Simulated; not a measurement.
## CeZnS3 (model cell, started as cubic perovskite with Ce in the octahedra): from the cell to its phonons

Wanted: vibrations and spectra of CeZnS3 (model cell, started as cubic perovskite with Ce in the octahedra); the cell is already relaxed. After the zone centre comes a 2×2×2 q mesh on a 8×8×8 k mesh.

Method: DFT PBEsol, scalar-relativistic, plane waves, PAW; PAW set soft_1.

The structure was built from a prototype and need not be the compound's stable phase.

**1. The structure**

The structure is cubic, space group Pm-3m (No. 221). Conventional cell: a = 5.220 Å, b = 5.220 Å, c = 5.220 Å, α = 90.00°, β = 90.00°, γ = 90.00°. Nearest to Zn lie 12 S at 3.69 Å. Ce has 6 S at 2.61 Å nearest. Nearest to S lie 2 Ce at 2.61 Å. Farther neighbours and most contacts between anions are not listed.

**2. Modes at Γ**

The cell comes from relaxations at this level that are not shown. The zone centre comes first: it holds the modes that light can see, as far as symmetry allows. No field response is asked, since the mesh shows no gap.

input.yaml reads:

```yaml
crystal:
  lattice:
    - [5.2201691733, 0.0, 0.0]
    - [0.0, 5.2201691733, 0.0]
    - [0.0, 0.0, 5.2201691733]
  atoms:
    - { symbol: Zn, position: [0.0, 0.0, 0.0] }
    - { symbol: Ce, position: [0.5, 0.5, 0.5] }
    - { symbol: S, position: [0.5, 0.5, 0.0] }
    - { symbol: S, position: [0.5, 0.0, 0.5] }
    - { symbol: S, position: [0.0, 0.5, 0.5] }
kpoints:
  mp_grid: { grid: [8, 8, 8] }
hamiltonian:
  xc: pbesol
  pseudopotentials: { kind: paw, paw: { folder: soft_1 }, xc_functional: pbe }
scf:
  occupations: { method: methfessel_paxton, width: 0.2 }
output:
  eigenvalues: true
phonons:
  method: dfpt
```

Started as:

```sh
$ dft run input.yaml --threads 4 --pin off --max-ram 16384MiB --backend cpu --events-out ev --progress --plain --runs-dir out
```

Numbers of over 12 decimals in the logs are rounded to 6 here.

What it wrote:

```text
band count auto-derived: 31 (N_el = 42.0; filled up to band 21; 26 by the electrons, moments and atoms)
zone centre: on kpoints.mp_grid the ground state, and the responses unless they are solved on pairs of k-points, stand on 125 of the mesh's 512 k-points, reduced under 8 symmetry operations, with k and −k counted as one. Each operation leaves every solved displacement unchanged or reverses it
Engine: dft, aarch64-unknown-linux-gnu
Pseudopotentials: kind: paw
Pseudopotential: Zn, paw, valence charge 12, recommended cutoff 420 eV (normal), soft_1/Zn.paw
Pseudopotential: Ce, paw, valence charge 12, recommended cutoff 420 eV (normal), soft_1/Ce.paw
Pseudopotential: S, paw, valence charge 6, recommended cutoff 420 eV (normal), soft_1/S.paw
Functional definition: PBEsol
  exchange = pbesol_x
  correlation = pbesol_c
Crystal: 5 atoms, lattice volume = 142.250 Å³
Basis set: ecut = 420 eV, 2801 PW (Γ), exchange–correlation on 72×72×72 points (8 copies of the dense FFT grid, shifted against one another)
Bands: 31, of which v1, the nominal top of the filled ones, is band 21 counted from 1 (20 counted from 0)
Symmetry: 48 space group operations
k-points: 125 of 512 (irreducible under 8 space group operations)
Non-local potential: Zn, projectors of the file, l = 0: 2, l = 1: 2, l = 2: 3, l = 3: 1
Non-local potential: Ce, projectors of the file, l = 0: 3, l = 1: 2, l = 2: 2, l = 3: 3
Non-local potential: S, projectors of the file, l = 0: 2, l = 1: 2, l = 2: 1
PAW form: soft (Blöchl's): semilocal exchange-correlation on the pseudo side does not see the compensation charge
PAW frozen core: Zn, regenerated for the run's functional, and the local potential with it (the file was generated under x = pbe(κ = 0.804, μ = 0.219515), c = pbe(β = 0.066725))
PAW frozen core: Ce, regenerated for the run's functional, and the local potential with it (the file was generated under x = pbe(κ = 0.804, μ = 0.219515), c = pbe(β = 0.066725))
PAW frozen core: S, regenerated for the run's functional, and the local potential with it (the file was generated under x = pbe(κ = 0.804, μ = 0.219515), c = pbe(β = 0.066725))
PAW one-centre angular grid: Zn, 590 points (default); XC on 64 Gauss nodes
PAW one-centre angular grid: Ce, 590 points (default); XC on 64 Gauss nodes
PAW one-centre angular grid: S, 110 points (default); XC on 64 Gauss nodes
Initial density: superposition of atomic densities (chi_scale 0.1, normalization cell, long waves kept (reshape's long-wave potential 0.00 eV rms))
Initial wavefunctions: pseudopotential atomic-orbital guess
Functional: x = pbesol(κ = 0.804, μ = 0.123457), c = pbesol(β = 0.046)
SCF iter   1: F=—  HF=-12428.938911 eV  |F-HF|=—  |Δ(HF+E_count)|=         —  Δρ=2.75e-1  dr2=1.91e2  ethr=3.10e-3  ⟨swp⟩=6.0  Hψ=18646  notcnv=0
preconditioner: auto → Kerker (q_TF=auto, 2.226 Å⁻¹)  [metal: Δε(μ)=0.022 eV  Ē_g=7.211 eV  σ=0.200 eV  W_gap=0.09  n_scr=26 (ndim 8)  ℏωp=19.7 eV  f_vac=0.000  D(μ)=15.78/eV (n_scr^D=202)]
SCF iter   2: F=—  HF=-12424.553056 eV  |F-HF|=—  |Δ(HF+E_count)|=    4.39e0  S|Δr|=    0.00e0  Δρ=1.47e-1  dr2=5.77e1  ethr=3.10e-3  ⟨swp⟩=3.1  Hψ=7422  notcnv=0  defer=154
SCF iter   3: F=—  HF=-12422.491523 eV  |F-HF|=—  |Δ(HF+E_count)|=    2.06e0  S|Δr|=    0.00e0  Δρ=3.28e-2  dr2=2.44e0  ethr=3.10e-3  ⟨swp⟩=3.1  Hψ=8023  notcnv=0  defer=127
SCF iter   4: F=—  HF=-12422.384550 eV  |F-HF|=—  |Δ(HF+E_count)|=   1.07e-1  S|Δr|=    0.00e0  Δρ=2.09e-2  dr2=8.98e-1  ethr=3.10e-3  ⟨swp⟩=2.3  Hψ=7454  notcnv=0  defer=103
SCF iter   5: F=—  HF=-12422.353050 eV  |F-HF|=—  |Δ(HF+E_count)|=   3.15e-2  S|Δr|=    0.00e0  Δρ=1.47e-2  dr2=4.41e-1  ethr=2.14e-3  ⟨swp⟩=1.0  Hψ=3676  notcnv=0  defer=109
SCF iter   6: F=—  HF=-12422.319737 eV  |F-HF|=—  |Δ(HF+E_count)|=   3.33e-2  S|Δr|=    0.00e0  Δρ=2.72e-3  dr2=8.31e-3  ethr=1.05e-3  ⟨swp⟩=2.0  Hψ=5738  notcnv=0  defer=168
SCF iter   7: F=—  HF=-12422.318631 eV  |F-HF|=—  |Δ(HF+E_count)|=   1.11e-3  S|Δr|=    0.00e0  Δρ=3.87e-4  dr2=4.92e-4  ethr=1.98e-5  ⟨swp⟩=2.2  Hψ=5204  notcnv=0  defer=168
SCF iter   8: F=—  HF=-12422.318658 eV  |F-HF|=—  |Δ(HF+E_count)|=   2.65e-5  S|Δr|=    0.00e0  Δρ=3.95e-4  dr2=2.83e-4  ethr=1.17e-6  ⟨swp⟩=2.0  Hψ=5216  notcnv=0  defer=168
SCF iter   9: F=—  HF=-12422.318636 eV  |F-HF|=—  |Δ(HF+E_count)|=   2.12e-5  S|Δr|=    0.00e0  Δρ=2.33e-4  dr2=1.12e-4  ethr=6.74e-7  ⟨swp⟩=1.7  Hψ=3966  notcnv=0  defer=168
SCF iter  10: F=—  HF=-12422.318630 eV  |F-HF|=—  |Δ(HF+E_count)|=   6.63e-6  S|Δr|=    0.00e0  Δρ=7.68e-5  dr2=1.14e-5  ethr=2.66e-7  ⟨swp⟩=1.0  Hψ=3634  notcnv=0  defer=168
SCF iter  11: F=—  HF=-12422.318629 eV  |F-HF|=—  |Δ(HF+E_count)|=   1.14e-6  S|Δr|=    0.00e0  Δρ=1.13e-5  dr2=4.33e-7  ethr=2.72e-8  ⟨swp⟩=1.3  Hψ=3827  notcnv=0  defer=168
SCF iter  12: F=—  HF=-12422.318629 eV  |F-HF|=—  |Δ(HF+E_count)|=   2.26e-7  S|Δr|=    0.00e0  Δρ=5.69e-6  dr2=8.57e-8  ethr=1.03e-9  ⟨swp⟩=2.5  Hψ=5556  notcnv=0  defer=168
SCF iter  13: F=—  HF=-12422.318629 eV  |F-HF|=—  |Δ(HF+E_count)|=   5.47e-9  S|Δr|=    0.00e0  Δρ=1.11e-6  dr2=2.45e-9  ethr=2.04e-10  ⟨swp⟩=1.1  Hψ=3665  notcnv=0  defer=168
SCF iter  14: F=—  HF=-12422.318629 eV  |F-HF|=—  |Δ(HF+E_count)|=  2.53e-10  S|Δr|=    0.00e0  Δρ=2.35e-7  dr2=6.87e-11  ethr=5.83e-12  ⟨swp⟩=2.6  Hψ=5497  notcnv=0  defer=168
SCF iter  15: F=-12422.318629 eV  HF=-12422.318629 eV  |F-HF|=3.64e-12  |Δ(HF+E_count)|=  4.37e-11  S|Δr|=    0.00e0  Δρ=7.17e-8  dr2=7.29e-12  ethr=1.00e-12  ⟨swp⟩=13.2  Hψ=22705  notcnv=0
SCF 1 converged in 15 iterations: F = -12422.318629 eV  dr2 = 7.29e-12
  greatest PAW one-centre occupation: 0.988 electrons in one spin orbital (limit 2), on the Zn atom at site 0 (counted from 0), in its partial waves of l = 2
DFPT response loops at Γ: preconditioner auto → Kerker (q_TF=auto, 2.226 Å⁻¹) (partly filled bands, converged f_vac=0.008); β = 1.00, the filter's whole step (`scf.mixing.beta` (0.50) is not read by the response loops under this deck's `scf.mixing.preconditioner`; to damp them name `kerker` or `kerker_dos`, under which they read `scf.mixing.beta`, and type it under 1.00, their step now; both keys bind the ground state too); Broyden in place of MSR1
SCF converged after 15 iterations
Stability not checked: this state was not tested for a lower state beside it, because cold or Methfessel-Paxton smearing, or corrected tetrahedra, fill the levels in a way that the test cannot read (fill_not_monotonic; see scf.lower_state_search)
Free energy (F): -12422.318629 eV
Harris-Foulkes:  -12422.318629 eV  (|F-HF|=3.64e-12)
Internal energy: -12422.327348 eV  (E = F + TS)
E sigma→0 (E₀):  -12422.320809 eV
Entropy (-TS):   0.008719 eV (1.744 meV/atom)
Fermi energy:    4.082760 eV
--- Per-component energies (eV) ---
  E_band       = -143.274359
  E_kinetic    = 693.571859
  E_local      = -3327.183992  (includes V_loc(G=0)·N_el)
  E_nonlocal   = 1035.191111
  E_hartree    = 1227.363894
  E_xc         = -480.808484
  E_vxc        = -461.716334  (∫ρ·V_xc dr)
  E_paw        = -9125.680272  (= ΣΔE_a)
  E_vpaw       = -537.864452  (= ΣTr[D̂ρ^β])
  E_aug_tail   = -0.000261  (compensation charges beyond the density's cutoff)
  E_ewald      = -2445.990257
  E_core_change = 1.209054  (= ΣΔE_core)
  E_smearing   = 0.008719  (= −TS)
  E_closure    = 0.000000  (closes the sum)
  Σ components = -12422.318629   (vs F -12422.318629, Δ=0.00e0)
--- Band table (eV; the first three rows and the last of 125) ---
  k-point 0: bands = [... 17 lower, 3.3281, 3.3281, 3.7557, 3.7557, 3.7557, 5.5920, 5.9680, 5.9680, ... 6 higher]
  k-point 1: bands = [... 17 lower, 3.2661, 3.2922, 3.5849, 3.7514, 3.7514, 5.5902, 5.8694, 5.8694, ... 6 higher]
  k-point 2: bands = [... 17 lower, 3.1501, 3.2083, 3.7462, 3.7462, 4.0277, 5.5862, 5.7480, 5.7480, ... 6 higher]
  k-point 124: bands = [... 17 lower, 1.3745, 2.8555, 4.4869, 4.4869, 4.4869, 5.5457, 5.5457, 5.5457, ... 6 higher]
--- Phonons (Γ-DFPT): 4 representative perturbations + reference, on 125 of 512 k-points (Σ response iterations 13) ---
  k mesh reduced under 8 symmetry operations, with k and −k counted as one. Each operation leaves every solved displacement unchanged or reverses it
  ASR residual: 7.884e-5 → 0.000e0 eV/Å²; symmetrization residual: 3.920e-6 eV/Å²
  ASR residual per site (eV/Å²): 7.88e-5 6.04e-6 3.67e-5 3.67e-5 3.67e-5
  Γ frequencies (cm⁻¹): -102.57 -102.57 -102.57 -99.81 -99.81 -99.81 -37.30 -37.30 -37.30 0.00 0.00 0.00 325.80 325.80 325.80
  non-analytic LO–TO correction: not included (Born effective charges unavailable; polar crystals: no LO–TO splitting at Γ)
```

Run time: 67 s. Hardware: 4 threads of Arm Neoverse V1, shared host; peak memory 2 GiB; 4.3 min of CPU time.

The column dr2 measures how far the density is from self-consistency, as an energy; F and HF (Harris–Foulkes) agree once it is small.

Numbers from this step:

* volume per atom: 28.45 Å³
* gap on the k-mesh: 0 eV
* sum-rule residual before enforcement: 7.88e-5 eV/Å²
* point group: m-3m
* highest optical mode at the zone centre (no LO-TO term): 325.8 cm⁻¹
* lowest optical zone-centre mode: -102.6 cm⁻¹

Patterns of degenerate modes are one choice out of their space. The modes at Γ (shares of kinetic energy by element, %) (negative means imaginary):

```
mode  frequency (cm⁻¹)  symmetry  Zn %  Ce %  S %
   1            -102.6       T2u     0     0  100
   2            -102.6       T2u     0     0  100
   3            -102.6       T2u     0     0  100
   4             -99.8       T1u    58     0   41
   5             -99.8       T1u    58     0   41
   6             -99.8       T1u    58     0   41
   7             -37.3       T1u    20    35   45
   8             -37.3       T1u    20    35   45
   9             -37.3       T1u    20    35   45
  10               0.0  acoustic    22    46   32
  11               0.0  acoustic    22    46   32
  12               0.0  acoustic    22    46   32
  13             325.8       T1u     0    18   82
  14             325.8       T1u     0    18   82
  15             325.8       T1u     0    18   82
```

Displacements in mode 2 (-102.6 cm⁻¹), the largest set to 1:
```
Zn1  0.00  0.00  0.00
Ce2  0.00  0.00  0.00
S3   0.48  0.59  0.00
S4  -0.48  0.00  1.00
S5   0.00 -0.59 -1.00
```

Displacements in mode 9 (-37.3 cm⁻¹), the largest set to 1:
```
Zn1 -0.01  0.07 -0.72
Ce2  0.01 -0.07  0.66
S3  -0.02  0.10  0.60
S4  -0.02 -0.06 -1.00
S5   0.01  0.10 -1.00
```

Before it was imposed, the acoustic sum rule was missed by 7.9e-5 eV/Å². Small misses are needed for a sound result but don't prove that mesh and cutoff are converged. The lowest optical mode is imaginary, 102.6i cm⁻¹, so the energy falls along it.

(Part 1 of 2 ends here.)

[Logs are printed without paths, hosts, clocks, repeated set-up lines and the standing remarks that a program may print on its own settings, such as how far it seeks lower states.]

[Hosts, paths, dates, database ids (printed as entryN), source tags and the programs' standing remarks are cut or masked in the printed files.]
